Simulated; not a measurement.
# Simulated STM of Cr monolayer on Al(100), started ferromagnetic

Aim: Tersoff-Hamann images and vacuum spectra of Cr monolayer on Al(100), started ferromagnetic.

Program: an electronic-structure code. Level of theory: plane-wave DFT, PBE, built-in PAW, in the first sound run; inputs show where later runs differ. Results are calculated unless marked as measured.

In doubt: warnings of the run leave room for a lower electronic state, so energies may not be the lowest and differences between runs may mislead.

**1. The starting structure**

The cell holds 10 atoms: 8 Al and 2 Cr. Cell: a = 4.050 Å, b = 4.050 Å, c = 25.100 Å, α = 90.0°, β = 90.0°, γ = 90.0°. Vacuum lies along c.

**2. Relaxing the slab**

The structure is relaxed first, because levels and dipoles at a surface follow the positions of the outer atoms.

The input, input.yaml:

```yaml
crystal:
  lattice:
    - [4.05, 0.0, 0.0]
    - [0.0, 4.05, 0.0]
    - [0.0, 0.0, 25.1]
  atoms:
    - { symbol: Al, position: [0.0, 0.0, 0.3386454183] }
    - { symbol: Al, position: [0.5, 0.5, 0.3386454183] }
    - { symbol: Al, position: [0.0, 0.5, 0.4193227092] }
    - { symbol: Al, position: [0.5, 0.0, 0.4193227092] }
    - { symbol: Al, position: [0.0, 0.0, 0.5] }
    - { symbol: Al, position: [0.5, 0.5, 0.5] }
    - { symbol: Al, position: [0.0, 0.5, 0.5806772908] }
    - { symbol: Al, position: [0.5, 0.0, 0.5806772908] }
    - { symbol: Cr, position: [0.0, 0.0, 0.6613545817], spin: 3.0 }
    - { symbol: Cr, position: [0.5, 0.5, 0.6613545817], spin: 3.0 }
magnetization:
  spin_polarized: true
kpoints:
  mp_grid: { grid: [7, 7, 1] }
hamiltonian:
  xc: pbe
scf:
  occupations: { method: fermi_dirac, width: 0.1 }
  convergence: { dr2_threshold: 1.0e-08 }
efield:
  axis: 3
  dipole_correction: true
  ramp_position: 0.97
  ramp_width: 0.06
relax:
  f_tol: 0.015
  max_steps: 90
  constraints: [{ sites: [0, 1, 2, 3] }]
output:
  write_potential: true
  write_density: true
  volumetric_format: npy
```

Run with:

```bash
$ dft run input.yaml --threads 2 --pin off --max-ram 3072MiB --backend cpu --events-out ev --progress --plain --runs-dir out
```

Numbers of over 12 decimals in the logs are rounded to 6 here.

The log of the run:

```text
Engine: dft, aarch64-unknown-linux-gnu
Pseudopotentials: kind: paw
Pseudopotential: Al, paw, valence charge 3, recommended cutoff 420 eV (normal), Al.paw
Pseudopotential: Cr, paw, valence charge 14, recommended cutoff 420 eV (normal), Cr.paw
Functional definition: PBE
  parameter kappa = 0.804
  parameter beta = 0.066725
  exchange = pbe_x(kappa = kappa, mu = beta*pi^2/3)
  correlation = pbe_c(beta = beta)
Crystal: 10 atoms, lattice volume = 411.703 Å³
Basis set: ecut = 420 eV, 8099 PW (Γ), exchange–correlation on 60×60×360 points (8 copies of the dense FFT grid, shifted against one another)
Bands: 39, of which v1, the nominal top of the filled ones, is band 26 counted from 1 (25 counted from 0)
Symmetry: 16 space group operations
k-points: 10 of 49
Non-local potential: Al, projectors of the file, l = 0: 2, l = 1: 2, l = 2: 1
Non-local potential: Cr, projectors of the file, l = 0: 3, l = 1: 2, l = 2: 3, l = 3: 1
PAW form: soft (Blöchl's): semilocal exchange-correlation on the pseudo side does not see the compensation charge
PAW one-centre angular grid: Al, 110 points (default); XC on 64 Gauss nodes
PAW one-centre angular grid: Cr, 590 points (default); XC on 64 Gauss nodes
Initial density: superposition of atomic densities (neutral atoms: chi_scale 0, normalization atom)
Starting moments: Σ|m| = 6 μB on 2 of 10 sites
Initial wavefunctions: pseudopotential atomic-orbital guess
Functional: x = pbe(κ = 0.804, μ = 0.219515), c = pbe(β = 0.066725)
SCF iter   1: F=—  HF=-11052.519464 eV  |F-HF|=—  |Δ(HF+E_count)|=         —  Δρ=2.70e-2 (↑2.70e-2 ↓2.53e-2)  dr2=4.18e1  dr2_m=3.65e-2  M=6.103 μB ∫|m|=6.317 μB  β_m=1.00  ethr=3.10e-3  p=-0.000 e·Å  D=-7.62e-8 V/Å  ΔV_dip=0.00 eV  dr2_dipole=3.52e0  V_vac-E_F(+/−)=6.39/6.39 eV  ⟨swp⟩=9.5  Hψ=4210  notcnv=0
Mixer restart at iter 1: flushing history
efield: sawtooth ramp at fractional position 0.9700 (set: `efield.ramp_position`, or a place that a band, a saddle search or an elastic batch's reference lends), width 0.0600; the density the first Hamiltonian is built on has a dipole p = -0.000 e·Å; the dipole correction subtracts the counter field D = -7.62e-8 V/Å, which shifts the + side's vacuum level by +0.00 eV against the − side's; the planar-averaged density in the ramp window peaks in size at 5.2e-6 e/Å³
preconditioner: auto → LDOS  [metal: Δε(μ)=0.017 eV  Ē_g=5.417 eV  σ=0.100 eV  W_gap=0.04  n_scr=50 (ndim 8)  ℏωp=11.0 eV  f_vac=0.488  D(μ)=9.33/eV (n_scr^D=60)]
spin=Collinear: LDOS preconditioning applied to the charge; magnetization (m = ρ↑ − ρ↓) channel mixes plain (no charge-response kernel on spin).
SCF iter   2: F=—  HF=-11051.115268 eV  |F-HF|=—  |Δ(HF+E_count)|=    1.40e0  Δρ=1.88e-2 (↑9.44e-3 ↓1.88e-2)  dr2=1.65e1  dr2_m=1.18e-1  M=6.372 μB ∫|m|=6.741 μB  β_m=0.48  ethr=3.10e-3  p=0.006 e·Å  D=2.49e-3 V/Å  ΔV_dip=-0.06 eV  dr2_dipole=1.65e0  V_vac-E_F(+/−)=5.59/5.65 eV  ⟨swp⟩=4.1  Hψ=1799  notcnv=0  defer=5
density mixer auto → msr1: a metal under ldos (density of states about μ 1.76 of a free-electron gas's, 50 screened modes)
SCF iter   3: F=—  HF=-11050.711636 eV  |F-HF|=—  |Δ(HF+E_count)|=   4.04e-1  Δρ=8.22e-3 (↑7.97e-3 ↓8.22e-3)  dr2=1.26e-1  dr2_m=2.29e-1  M=6.790 μB ∫|m|=7.340 μB  β_m=0.64  ethr=3.10e-3  p=0.034 e·Å  D=1.48e-2 V/Å  ΔV_dip=-0.37 eV  dr2_dipole=1.49e-4  V_vac-E_F(+/−)=4.11/4.49 eV  ⟨swp⟩=4.1  Hψ=1721  notcnv=0  defer=2
SCF iter   4: F=—  HF=-11051.359809 eV  |F-HF|=—  |Δ(HF+E_count)|=         —  Δρ=1.83e-2 (↑1.83e-2 ↓1.35e-2)  dr2=2.31e-1  dr2_m=9.30e-1  M=8.093 μB ∫|m|=8.607 μB  β_m=1.00  ethr=2.43e-4  p=0.031 e·Å  D=1.34e-2 V/Å  ΔV_dip=-0.34 eV  dr2_dipole=2.18e-2  V_vac-E_F(+/−)=4.05/4.39 eV  ⟨swp⟩=2.8  Hψ=1574  notcnv=0  κ⁻¹=3.3e-3(r=2)
SCF iter   5: F=—  HF=-11051.146410 eV  |F-HF|=—  |Δ(HF+E_count)|=   2.13e-1  Δρ=6.92e-3 (↑6.92e-3 ↓2.09e-3)  dr2=3.57e-1  dr2_m=2.49e-2  M=8.183 μB ∫|m|=8.707 μB  β_m=0.64  ethr=9.62e-5  p=0.021 e·Å  D=9.39e-3 V/Å  ΔV_dip=-0.24 eV  dr2_dipole=3.10e-2  V_vac-E_F(+/−)=4.18/4.41 eV  ⟨swp⟩=2.8  Hψ=1569  notcnv=0
SCF iter   6: F=—  HF=-11051.109234 eV  |F-HF|=—  |Δ(HF+E_count)|=   3.72e-2  Δρ=2.81e-3 (↑2.81e-3 ↓1.75e-3)  dr2=2.16e-2  dr2_m=1.87e-2  M=7.969 μB ∫|m|=8.510 μB  β_m=0.68  ethr=9.62e-5  p=0.026 e·Å  D=1.13e-2 V/Å  ΔV_dip=-0.28 eV  dr2_dipole=1.44e-3  V_vac-E_F(+/−)=4.16/4.44 eV  ⟨swp⟩=2.5  Hψ=1700  notcnv=0  defer=2
SCF iter   7: F=—  HF=-11051.107801 eV  |F-HF|=—  |Δ(HF+E_count)|=   1.43e-3  Δρ=7.66e-4 (↑7.66e-4 ↓2.69e-4)  dr2=3.95e-3  dr2_m=6.50e-4  M=7.986 μB ∫|m|=8.543 μB  β_m=0.69  ethr=4.15e-5  p=0.027 e·Å  D=1.18e-2 V/Å  ΔV_dip=-0.30 eV  dr2_dipole=4.25e-4  V_vac-E_F(+/−)=4.05/4.35 eV  ⟨swp⟩=2.2  Hψ=1104  notcnv=0  defer=2
SCF iter   8: F=—  HF=-11051.107280 eV  |F-HF|=—  |Δ(HF+E_count)|=   5.21e-4  Δρ=3.38e-4 (↑3.38e-4 ↓2.17e-4)  dr2=1.60e-4  dr2_m=2.74e-4  M=8.017 μB ∫|m|=8.576 μB  β_m=0.79  ethr=7.59e-6  p=0.027 e·Å  D=1.20e-2 V/Å  ΔV_dip=-0.30 eV  dr2_dipole=1.46e-5  V_vac-E_F(+/−)=4.03/4.33 eV  ⟨swp⟩=2.7  Hψ=1384  notcnv=0  defer=3
SCF iter   9: F=—  HF=-11051.107366 eV  |F-HF|=—  |Δ(HF+E_count)|=   8.61e-5  Δρ=9.31e-5 (↑9.31e-5 ↓6.15e-5)  dr2=1.07e-4  dr2_m=1.75e-5  M=8.021 μB ∫|m|=8.581 μB  β_m=0.77  ethr=3.07e-7  p=0.027 e·Å  D=1.20e-2 V/Å  ΔV_dip=-0.30 eV  dr2_dipole=4.08e-5  V_vac-E_F(+/−)=4.02/4.33 eV  ⟨swp⟩=2.5  Hψ=1238  notcnv=0  defer=3
SCF iter  10: F=—  HF=-11051.107374 eV  |F-HF|=—  |Δ(HF+E_count)|=   7.75e-6  Δρ=3.95e-5 (↑3.95e-5 ↓2.15e-5)  dr2=3.32e-5  dr2_m=2.93e-6  M=8.022 μB ∫|m|=8.582 μB  β_m=0.86  ethr=2.07e-7  p=0.028 e·Å  D=1.23e-2 V/Å  ΔV_dip=-0.31 eV  dr2_dipole=1.62e-5  V_vac-E_F(+/−)=4.02/4.33 eV  ⟨swp⟩=1.9  Hψ=1022  notcnv=0  defer=3
SCF iter  11: F=—  HF=-11051.107382 eV  |F-HF|=—  |Δ(HF+E_count)|=   8.35e-6  Δρ=8.19e-6 (↑8.19e-6 ↓7.08e-6)  dr2=1.82e-6  dr2_m=1.44e-7  M=8.025 μB ∫|m|=8.585 μB  β_m=0.82  ethr=6.39e-8  p=0.028 e·Å  D=1.24e-2 V/Å  ΔV_dip=-0.31 eV  dr2_dipole=6.33e-7  V_vac-E_F(+/−)=4.01/4.32 eV  ⟨swp⟩=2.1  Hψ=971  notcnv=0  defer=3
SCF iter  12: F=—  HF=-11051.107383 eV  |F-HF|=—  |Δ(HF+E_count)|=   9.85e-7  Δρ=5.93e-6 (↑5.93e-6 ↓1.52e-6)  dr2=4.83e-7  dr2_m=2.93e-8  M=8.026 μB ∫|m|=8.586 μB  β_m=0.91  ethr=3.50e-9  p=0.028 e·Å  D=1.24e-2 V/Å  ΔV_dip=-0.31 eV  dr2_dipole=9.07e-8  V_vac-E_F(+/−)=4.01/4.32 eV  ⟨swp⟩=2.5  Hψ=1220  notcnv=0  defer=3
[...]
density mixer auto → msr1: a metal under ldos (density of states about μ 1.47 of a free-electron gas's, 50 screened modes)
SCF iter   3: F=—  HF=-11051.348489 eV  |F-HF|=—  |Δ(HF+E_count)|=   5.17e-5  Δρ=7.50e-5 (↑7.50e-5 ↓7.05e-5)  dr2=3.90e-5  dr2_m=1.78e-5  M=7.300 μB ∫|m|=7.893 μB  β_m=0.65  ethr=4.76e-7  p=0.037 e·Å  D=1.62e-2 V/Å  ΔV_dip=-0.41 eV  dr2_dipole=1.05e-5  V_vac-E_F(+/−)=3.92/4.33 eV  ⟨swp⟩=2.0  Hψ=1045  notcnv=0  defer=4
SCF iter   4: F=—  HF=-11051.348505 eV  |F-HF|=—  |Δ(HF+E_count)|=   1.60e-5  Δρ=2.37e-5 (↑2.37e-5 ↓1.26e-5)  dr2=1.02e-5  dr2_m=2.65e-7  M=7.297 μB ∫|m|=7.890 μB  β_m=0.57  ethr=7.51e-8  p=0.037 e·Å  D=1.62e-2 V/Å  ΔV_dip=-0.41 eV  dr2_dipole=2.86e-6  V_vac-E_F(+/−)=3.92/4.33 eV  ⟨swp⟩=2.2  Hψ=1182  notcnv=0  defer=4
SCF iter   5: F=—  HF=-11051.348505 eV  |F-HF|=—  |Δ(HF+E_count)|=   2.38e-7  Δρ=1.10e-5 (↑5.64e-6 ↓1.10e-5)  dr2=3.14e-6  dr2_m=1.95e-7  M=7.296 μB ∫|m|=7.889 μB  β_m=0.78  ethr=1.96e-8  p=0.037 e·Å  D=1.62e-2 V/Å  ΔV_dip=-0.41 eV  dr2_dipole=1.36e-6  V_vac-E_F(+/−)=3.92/4.33 eV  ⟨swp⟩=2.1  Hψ=980  notcnv=0  defer=4
SCF iter   6: F=—  HF=-11051.348505 eV  |F-HF|=—  |Δ(HF+E_count)|=   1.20e-7  Δρ=3.43e-6 (↑3.43e-6 ↓2.30e-6)  dr2=1.14e-7  dr2_m=2.68e-8  M=7.295 μB ∫|m|=7.889 μB  β_m=0.83  ethr=6.04e-9  p=0.037 e·Å  D=1.62e-2 V/Å  ΔV_dip=-0.41 eV  dr2_dipole=5.25e-8  V_vac-E_F(+/−)=3.92/4.33 eV  ⟨swp⟩=1.2  Hψ=798  notcnv=0  defer=4
SCF iter   7: F=—  HF=-11051.348505 eV  |F-HF|=—  |Δ(HF+E_count)|=   1.09e-7  Δρ=9.74e-7 (↑9.74e-7 ↓4.83e-7)  dr2=1.44e-8  dr2_m=1.51e-9  M=7.295 μB ∫|m|=7.889 μB  β_m=0.80  ethr=2.20e-10  p=0.037 e·Å  D=1.62e-2 V/Å  ΔV_dip=-0.41 eV  dr2_dipole=4.20e-9  V_vac-E_F(+/−)=3.92/4.33 eV  ⟨swp⟩=3.0  Hψ=1565  notcnv=0  defer=4
SCF iter   8: F=—  HF=-11051.348505 eV  |F-HF|=—  |Δ(HF+E_count)|=   5.90e-9  Δρ=2.25e-7 (↑2.25e-7 ↓1.56e-7)  dr2=2.02e-9  dr2_m=8.24e-11  M=7.295 μB ∫|m|=7.889 μB  β_m=0.81  ethr=2.78e-11  p=0.037 e·Å  D=1.62e-2 V/Å  ΔV_dip=-0.41 eV  dr2_dipole=9.04e-10  V_vac-E_F(+/−)=3.92/4.33 eV  ⟨swp⟩=2.3  Hψ=1072  notcnv=0  defer=4
SCF iter   9: F=-11051.348505 eV  HF=-11051.348505 eV  |F-HF|=4.91e-9  |Δ(HF+E_count)|=   2.19e-9  Δρ=3.25e-7 (↑3.25e-7 ↓1.31e-7)  dr2=3.82e-9  dr2_m=4.89e-11  M=7.295 μB ∫|m|=7.889 μB  ethr=3.88e-12  p=0.037 e·Å  D=1.62e-2 V/Å  ΔV_dip=-0.41 eV  dr2_dipole=1.31e-9  V_vac-E_F(+/−)=3.92/4.33 eV  ⟨swp⟩=5.6  Hψ=4059  notcnv=0
SCF 4 converged in 9 iterations: F = -11051.348505 eV  dr2 = 3.82e-9
relax step   4: F+E_penalty+E_count = -11051.34850523 eV  Δ(F+E_penalty+E_count) = -2.942e-4 eV  max|allowed force component| = 2.324e-3 eV/Å  Δτ_max = 0.0081 Å  (9 SCF iters, accepted)
NSCF: frozen V_eff on 10 k-points
the band table was solved once a step of the walk had ended and its energy, with any forces and stress, was formed, with the checks that follow a solve (3748 applications of the Hamiltonian). They found nothing against the state; the energy, forces and stress were not computed again (output.eigenvalues in the input reference)
WARN: The output density's exchange-correlation potential varies sharply where the density is thin. Do not read a vacuum level from v_tot or v_xc, or from such a field of the output density. On a cell that repeats whose density bears no net charge and no dipole along the vacuum's axis use v_es (v_loc + v_h of the components); under efield.dipole_correction with no amplitude use v_es + v_field, which holds any externa [...]
WARN: an SCF from antiferromagnetic starting moments (0.00, 0.00, 0.00, 0.00, 0.00, 0.00, 0.00, 0.00, -3.33, 3.33 Bohr magnetons, atom by atom) was not made, by what the run has read of turns of its moments that order reads lower: the deck asks for what bars it, or types moments that do (magnetization.spin_polarized, in the input reference, names some of the keys), or the run goes by scf.lower_state_search: light, the default, which as a rule tries one only behind a close that has lost an order of both signs, or on which an open d or half-filled 4f shell of a PAW file has lost a moment that was set nearer to Hund's than to what is left; [rest of the remark cut]
SCF converged after 9 iterations
Magnetization: 7.2953 μB (29.6476 up, 22.3524 down)
Absolute magnetization: 7.8917 μB (∫|ρ↑−ρ↓|, with the PAW one-centre terms)
Spin contamination: 0.4902 ħ² per cell (⟨S²⟩ above its minimum at these occupations)
Per-site moments (μB) at R_I (Å): [(-0.00561034, 1.181310), (-0.00561034, 1.181310), (-0.00374326, 1.181310), (-0.00374326, 1.181310), (-0.00203981, 1.181310), (-0.00203981, 1.181310), (-0.059522, 1.096954), (-0.059522, 1.096954), (3.230331, 1.096954), (3.230331, 1.096954)]
Free energy (F): -11051.348505 eV
Harris-Foulkes:  -11051.348505 eV  (|F-HF|=4.91e-9)
Internal energy: -11051.128787 eV  (E = F + TS)
E sigma→0 (E₀):  -11051.238646 eV
Entropy (-TS):   -0.219718 eV (-21.972 meV/atom)
Fermi energy:    1.168195 eV
Dipole field:    D = 0.016178 V/Å  (p = 0.036807 e·Å, saw-weighted, corrected)
Work function:   Φ+ = 3.9205 eV   Φ− = 4.3265 eV
Levels:          The Fermi level and band energies are counted from a zero that moves with the ramp; work functions are not
--- Per-component energies (eV) ---
  E_band       = -848.413597
  E_kinetic    = 858.838525
  E_local      = -28959.177584  (includes V_loc(G=0)·N_el)
  E_nonlocal   = 253.384396
  E_hartree    = 14049.256498
  E_xc         = -588.564466
  E_vxc        = -576.168907  (∫ρ·V_xc dr)
  E_paw        = -6138.244340  (= ΣΔE_a)
  E_vpaw       = -522.413924  (= ΣTr[D̂ρ^β])
  E_aug_tail   = 0.000686  (compensation charges beyond the density's cutoff)
  E_efield     = 0.000298  (sawtooth field / dipole correction)
  E_vefield    = -1.378677  (∫n·V_field dr)
  E_ewald      = 9473.377201
  E_smearing   = -0.219718  (= −TS)
  E_closure    = 0.000000  (closes the sum)
  Σ components = -11051.348505   (vs F -11051.348505, Δ=0.00e0)
--- Forces (eV/Å), atoms counted from 1 ---
  atom   1  Al    -0.00000000     0.00000000    -0.12479330
  atom   2  Al    -0.00000000     0.00000000    -0.12479330
  atom   3  Al    -0.00000000     0.00000000     0.12453083
  atom   4  Al    -0.00000000     0.00000000     0.12453083
  atom   5  Al    -0.00000000     0.00000000     0.00065664
  atom   6  Al    -0.00000000    -0.00000000     0.00065664
  atom   7  Al    -0.00000000     0.00000000    -0.00232376
  atom   8  Al    -0.00000000    -0.00000000    -0.00232376
  atom   9  Cr     0.00000000     0.00000000     0.00194667
  atom  10  Cr     0.00000000     0.00000000     0.00194667
  max |Σ_I F_I| component: 3.41e-5 eV/Å
--- Band table (eV; the first three rows and the last of 20) ---
  k-point 0 ↑: bands = [... 22 lower, 0.2389, 0.3074, 0.4159, 0.4159, 0.5955, 0.5955, 1.2439, 1.5998, ... 9 higher]
  k-point 1 ↑: bands = [... 22 lower, -0.0380, 0.4524, 0.5113, 0.5526, 0.9175, 1.0499, 1.1486, 1.5064, ... 9 higher]
  k-point 2 ↑: bands = [... 22 lower, -0.1013, 0.2049, 0.2834, 0.7142, 0.8411, 0.9424, 1.1434, 1.1726, ... 9 higher]
  k-point 9 ↓: bands = [... 22 lower, 0.3032, 1.1261, 1.1723, 1.7562, 1.9941, 2.1080, 2.7548, 2.9441, ... 9 higher]
--- Relaxed structure (4 steps of the walk, 4 accepted, 0 SCFs on fresh bases) ---
  F+E_penalty+E_count = -11051.34850523 eV   max|allowed force component| = 2.324e-3 eV/Å
  atoms:
    - { symbol: Al, position: [0.0, 0.0, 0.3386454183] }
    - { symbol: Al, position: [0.5, 0.5, 0.3386454183] }
    - { symbol: Al, position: [0.0, 0.5, 0.419323] }
    - { symbol: Al, position: [0.5, 0.0, 0.419323] }
    - { symbol: Al, position: [0, 0, 0.501868] }
    - { symbol: Al, position: [0.5, 0.5, 0.501868] }
    - { symbol: Al, position: [0, 0.5, 0.585731] }
    - { symbol: Al, position: [0.5, 0, 0.585731] }
    - { symbol: Cr, position: [0, 0, 0.654405] }
    - { symbol: Cr, position: [0.5, 0.5, 0.654405] }
```

Elapsed: 5.7 min, on 2 threads of Arm Neoverse N1, shared host; peak memory 0.72 GiB; 5.9 min of CPU time.

Step by step:

```
step  energy less that of the first step (eV)  largest force component (eV/Å)
   1                                   0.0000                          0.7795
   2                                  -0.2374                          0.1138
   3                                  -0.2408                          0.0336
   4                                  -0.2411                          0.0023
```

The run keeps the 16 symmetry operations that it works with, so distortions that break them were not tested.

The atoms that moved most (Å):

```
atom     dx     dy      dz  length
Cr10  0.000  0.000  -0.174   0.174
 Cr9  0.000  0.000  -0.174   0.174
 Al7  0.000  0.000   0.127   0.127
 Al8  0.000  0.000   0.127   0.127
 Al5  0.000  0.000   0.047   0.047
 Al6  0.000  0.000   0.047   0.047
```

This step gave:

- energy at zero smearing: -11051.2386 eV
- total moment: 7.295 μB
- work function, upper face: 3.920 eV
- work function, lower face: 4.327 eV
- dipole along the normal: 0.03681 e·Å
- step between the vacuum levels: -0.4061 eV

Site moment by atom:

```
atom  site moment (μB)
 Al1             -0.01
 Al2             -0.01
 Al3              0.00
 Al4              0.00
 Al5              0.00
 Al6              0.00
 Al7             -0.06
 Al8             -0.06
 Cr9              3.23
Cr10              3.23
```

The relaxation took 4 steps and lowered the energy by 0.24 eV; the largest force on the free atoms ends at 0.0023 eV/Å.

The work function of the upper face is 3.92 eV.

[end of part 1 of 3]

[Logs are printed without paths, hosts, clocks, repeated set-up lines and the standing remarks that a program may print on its own settings, such as how far it seeks lower states.]

[Hosts, paths, dates, database ids (printed as entryN), source tags and the programs' standing remarks are cut or masked in the printed files.]
